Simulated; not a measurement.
**Hf2CO2 monolayer: phonon inputs changed**

Wanted: the effect of changed and faulty phonon settings on Hf2CO2 monolayer.

Main program and level: unnamed code; DFT LDA, scalar-relativistic, plane waves, PAW; PAW set soft_1.

This is a report of a sequence of runs, with most program output left out.

**1. Set-up**

The cell holds 5 atoms: 1 C, 2 Hf and 2 O. Cell: a = 3.219 Å, b = 3.219 Å, c = 32.600 Å, α = 90.0°, β = 90.0°, γ = 120.0°. Vacuum lies along c.

**2. Linear response at the zone centre**

The cell comes from relaxations at this level that are not shown. The zone centre comes first: it holds the modes that light can see, as far as symmetry allows. The response to a homogeneous field gives the Born charges and the dielectric tensor, and its change with displacement the Raman tensors.

input.yaml

```yaml
crystal:
  lattice:
    - [3.2193228019, 0.0, 0.0]
    - [-1.609661401, 2.7880153294, 0.0]
    - [0.0, 0.0, 32.6]
  atoms:
    - { symbol: C, position: [0.0, 0.0, 0.3067484663] }
    - { symbol: Hf, position: [0.3333333333, 0.6666666667, 0.3484484459] }
    - { symbol: Hf, position: [0.6666666667, 0.3333333333, 0.2650484866] }
    - { symbol: O, position: [0.6666666667, 0.3333333333, 0.3764995059] }
    - { symbol: O, position: [0.3333333333, 0.6666666667, 0.2369974267] }
  periodic: [true, true, false]
kpoints:
  mp_grid: { grid: [12, 12, 1] }
hamiltonian:
  xc: lda
  pseudopotentials: { kind: paw, paw: { folder: soft_1 }, xc_functional: pbe }
scf:
  occupations: { method: fixed }
output:
  eigenvalues: true
phonons:
  method: dfpt
  dielectric: true
  raman: true
```

Run with:

```
> dft run input.yaml --threads 8 --pin off --max-ram 16384MiB --backend cpu --events-out ev --progress --plain --runs-dir out
```

Wall time 22 min (8 threads of Arm Neoverse V2, shared host); peak memory 5.6 GiB.

Numbers from this step:

```
gap on the k-mesh                                       : 0.9001 eV
sum-rule residual before enforcement                    : 6.19e-5 eV/Å²
miss of the charge sum rule                             : 0.004224 e
estimated error of the dielectric tensor                : 0.01363
estimated error of the Born charges                     : 0.04904 e
point group                                             : -3m
area per atom                                           : 1.795 Å²
highest optical mode at the zone centre (no LO-TO term) : 737.9 cm⁻¹
lowest optical zone-centre mode                         : 87.9 cm⁻¹
largest Born charge (third of the trace)                : 4.322 e
```

Without the LO-TO term. Patterns of degenerate modes are one choice out of their space. The modes at Γ (shares of kinetic energy by element, %):

```csv
mode,frequency (cm⁻¹),symmetry,C %,Hf %,O %
1,0.0,acoustic,3,89,8
2,0.0,acoustic,3,89,8
3,0.0,acoustic,3,89,8
4,87.9,Eg,0,96,4
5,87.9,Eg,0,96,4
6,180.6,A1g,0,91,9
7,301.8,Eu,34,11,55
8,301.8,Eu,34,11,55
9,447.8,Eg,0,4,96
10,447.8,Eg,0,4,96
11,525.8,A2u,0,9,91
12,527.5,A1g,0,9,91
13,533.3,Eu,63,0,37
14,533.3,Eu,63,0,37
15,737.9,A2u,97,2,1
```

Displacements in mode 4 (87.9 cm⁻¹), the largest set to 1:
```
C1   0.00  0.00  0.00
Hf2 -0.36 -1.00  0.00
Hf3  0.36  1.00  0.00
O4  -0.24 -0.67  0.00
O5   0.24  0.67  0.00
```

Displacements in mode 10 (447.8 cm⁻¹), the largest set to 1:
```
C1   0.00  0.00  0.00
Hf2  0.00  0.06  0.00
Hf3  0.00 -0.06  0.00
O4  -0.06 -1.00  0.00
O5   0.06  1.00  0.00
```

Before it was imposed, the acoustic sum rule was missed by 6.2e-5 eV/Å² and the charge sum rule by 0.0042 e. Small misses are needed for a sound result but don't prove that mesh and cutoff are converged. The lowest optical mode is real, 87.9 cm⁻¹.

**3. Response at finite wavevector**

Stability and thermal properties need the whole zone. Linear response on a 3×3×1 q mesh gives force constants as far as a supercell of that size would, and the tensors from the zone-centre run are typed in so that the long-range dipole term is interpolated apart.

input.yaml, the sections that differ from step 2:

```yaml
phonons:
  method: dfpt
  qmesh: [3, 3, 1]
  temperatures: { t_max: 1000, t_step: 50 }
  qpath:
    path:
      - [0.0, 0.0, 0.0]
      - [0.5, 0.0, 0.0]
      - [0.33333333, 0.33333333, 0.0]
      - [0.0, 0.0, 0.0]
    npoints: 10
  isolated: true
  non_analytic_term:
    high_frequency_dielectric_tensor: [[3.1563, 0.0, 0.0], [0.0, 3.1563, 0.0], [0.0, 0.0, 1.1681]]
    born_effective_charges:
      - { species: C, tensor: [[-5.2092, 0.0, 0.0], [0.0, -5.2092, 0.0], [0.0, 0.0, -0.3513]] }
      - { species: Hf, tensor: [[6.1889, 0.0, 0.0], [0.0, 6.1889, 0.0], [0.0, 0.0, 0.5873]] }
      - { species: Hf, tensor: [[6.1889, 0.0, 0.0], [0.0, 6.1889, 0.0], [0.0, 0.0, 0.5873]] }
      - { species: O, tensor: [[-3.5843, 0.0, 0.0], [0.0, -3.5843, 0.0], [0.0, 0.0, -0.4116]] }
      - { species: O, tensor: [[-3.5843, 0.0, 0.0], [0.0, -3.5843, 0.0], [0.0, 0.0, -0.4116]] }
    source: "zone-centre run at this cell"
# crystal, kpoints, hamiltonian, scf, output: as in step 2
```

Wall time 6.6 min (8 threads); peak memory 2.6 GiB; 51 min of CPU time.

This step gave:

| Quantity | Value |
| --- | --- |
| sum-rule residual before enforcement | 3.99e-5 eV/Å² |
| lowest frequency on the path | -9.176 cm⁻¹ |
| highest frequency on the path or at a solved wavevector | 737.9 cm⁻¹ |
| lowest mode on the q mesh (acoustic modes at Γ apart) | 87.9 cm⁻¹ |

Frequencies (cm⁻¹) solved at each irreducible wavevector; negative means imaginary. Frequencies by wavevector, by row:

```csv
q in reciprocal lattice units,star,mode 1,mode 2,mode 3,mode 4,mode 13,mode 14,mode 15
0 0 0,1,0,0,0,87.9,533.3,533.3,737.9
0 0.3333 0,6,93.9,105.1,119,144.9,535.1,662.2,700.4
0.3333 0.3333 0,2,113.9,113.9,148.1,199.9,611.9,658.4,658.4
```

Symmetry leaves 3 wavevectors to solve. The lowest mode among them, the acoustic zeros apart, lies at Γ and is real, 87.9 cm⁻¹. Between them the interpolated path dips to 9i cm⁻¹.

**4. Test: looser force threshold**

The change under test: looser force threshold. Small displacements give small forces, which a loose threshold can swamp. Against the base run the input also has finite displacements, to which this key belongs, in place of linear response, in the unit cell, no typed dielectric and Born tensors and a cap on SCF iterations.

input.yaml, the sections that differ from step 3:

```yaml
scf:
  occupations: { method: fixed }
  max_iter: 50
phonons:
  method: fd
  supercell: [1, 1, 1]
  dr2_threshold: 0.0001
  amplitude: 0.002
# crystal, kpoints, hamiltonian, output: as in step 3
```

Elapsed: 19 s, on 8 threads; peak memory 1 GiB; 2.4 min of CPU time.

The run finished. A setting was moved off its sound value on purpose, so it serves as a test and not as the result.

The fault put into the input: a force threshold too loose for the displacement.

**5. Test: a typed displacement of 0.0005 Å**

The change under test: a typed displacement of 0.0005 Å. A short step drowns in force noise and a long one picks up anharmonic terms. Against the base run the input also has finite displacements, to which this key belongs, in place of linear response, in the unit cell and no typed dielectric and Born tensors.

Edit input.yaml of step 4 so:

```diff
@@ -19,3 +19,2 @@
   occupations: { method: fixed }
-  max_iter: 50
 output:
@@ -25,3 +24,2 @@
   supercell: [1, 1, 1]
-  dr2_threshold: 0.0001
-  amplitude: 0.002
+  amplitude: 0.0005
```

Run time: 32 s. Hardware: 8 threads; peak memory 1.1 GiB; 4.1 min of CPU time.

Numbers from this step:

```yaml
sum_rule_residual_before_enforcement: 0.05092 eV/Å²
lowest_optical_zone_centre_mode: 87.8 cm⁻¹
```

Without the LO-TO term. Patterns of degenerate modes are one choice out of their space. The modes at Γ (shares of kinetic energy by element, %):

```csv
mode,frequency (cm⁻¹),symmetry,C %,Hf %,O %
1,0.0,acoustic,3,89,8
2,0.0,acoustic,3,89,8
3,0.0,acoustic,3,89,8
4,87.8,Eg,0,96,4
5,87.8,Eg,0,96,4
6,180.6,A1g,0,91,9
7,301.7,Eu,34,11,55
8,301.7,Eu,34,11,55
9,447.7,Eg,0,4,96
10,447.7,Eg,0,4,96
11,525.7,A2u,0,9,91
12,527.4,A1g,0,9,91
13,533.3,Eu,63,0,37
14,533.3,Eu,63,0,37
15,737.9,A2u,97,2,1
```

With finite displacements and a typed displacement of 0.0005 Å in place of linear response, the modes at Γ move by up to 0.1 cm⁻¹.

**6. Test: Methfessel-Paxton smearing 0.05 eV**

The change under test: Methfessel-Paxton smearing 0.05 eV. Smearing changes how the states near the Fermi level or the gap screen a displacement. Against the base run the input also has a 2×2×1 q mesh and no typed dielectric and Born tensors.

Edit input.yaml of step 5 so:

```diff
@@ -18,3 +18,3 @@
 scf:
-  occupations: { method: fixed }
+  occupations: { method: methfessel_paxton, width: 0.05 }
 output:
@@ -22,4 +22,11 @@
 phonons:
-  method: fd
-  supercell: [1, 1, 1]
-  amplitude: 0.0005
+  method: dfpt
+  qmesh: [2, 2, 1]
+  temperatures: { t_max: 1000, t_step: 50 }
+  qpath:
+    path:
+      - [0.0, 0.0, 0.0]
+      - [0.5, 0.0, 0.0]
+      - [0.33333333, 0.33333333, 0.0]
+      - [0.0, 0.0, 0.0]
+    npoints: 10
```

Run time: 3.4 min. Hardware: 8 threads; peak memory 2 GiB.

Numbers from this step:

* sum-rule residual before enforcement: 6.49e-5 eV/Å²
* lowest frequency on the path: 0 cm⁻¹
* mean frequency: 360.4 cm⁻¹
* lowest optical zone-centre mode: 87.9 cm⁻¹
* edges of the widest gap between branches, on path and mesh: 250.9, 301.8 cm⁻¹

Frequencies (cm⁻¹) solved at each irreducible wavevector; negative means imaginary. Frequencies by wavevector, by row:

```csv
q in reciprocal lattice units,star,mode 1,mode 2,mode 3,mode 4,mode 13,mode 14,mode 15
0 0 0,1,0,0,0,87.9,533.3,533.3,737.9
0 -0.5 0,3,111.6,117.3,124.5,128.2,533,624,709.2
```

Without the LO-TO term. Patterns of degenerate modes are one choice out of their space. Modes at Γ, with each element's share of the kinetic energy:

(Unchanged from step 2.)

With Methfessel-Paxton smearing 0.05 eV the modes at Γ move by less than 0.1 cm⁻¹. The gap is many times the width, so the smearing changes the occupations by next to nothing.

**7. Results**

```json
{
 "highest optical mode at the zone centre (no LO-TO term), base": "738 cm⁻¹",
 "lowest optical zone-centre mode, base": "87.9 cm⁻¹",
 "highest optical mode at the zone centre (no LO-TO term), a typed displacement of 0.0005 Å": "738 cm⁻¹",
 "lowest optical zone-centre mode, a typed displacement of 0.0005 Å": "87.8 cm⁻¹",
 "highest optical mode at the zone centre (no LO-TO term), Methfessel-Paxton smearing 0.05 eV": "738 cm⁻¹",
 "lowest optical zone-centre mode, Methfessel-Paxton smearing 0.05 eV": "87.9 cm⁻¹"
}
```

What this shows: Of the tests that ran, the largest move (112.7 cm⁻¹) comes with looser force threshold. With finite displacements and looser force threshold in place of linear response, the modes at Γ move by up to 112.7 cm⁻¹, and the result is not to be trusted. With finite displacements and a typed displacement of 0.0005 Å in place of linear response, the modes at Γ move by up to 0.1 cm⁻¹. With Methfessel-Paxton smearing 0.05 eV the modes at Γ move by less than 0.1 cm⁻¹. The gap is many times the width, so the smearing changes the occupations by next to nothing. In a sheet or slab the interpolated bending branch near Γ is rough, since the rotational sum rule isn't imposed. Dielectric tensors refer to the cell with its vacuum. Spin-orbit coupling is left out, which can matter for the heavy elements here. The PAW files were made for PBE and serve the other functionals too. The starting cell was built on a prototype and not taken from a measurement. These are harmonic frequencies at zero temperature: anharmonic shifts, linewidths and thermal expansion are left out.

[Logs are printed without paths, hosts, clocks, repeated set-up lines and the standing remarks that a program may print on its own settings, such as how far it seeks lower states.]

[Hosts, paths, dates, database ids (printed as entryN), source tags and the programs' standing remarks are cut or masked in the printed files.]
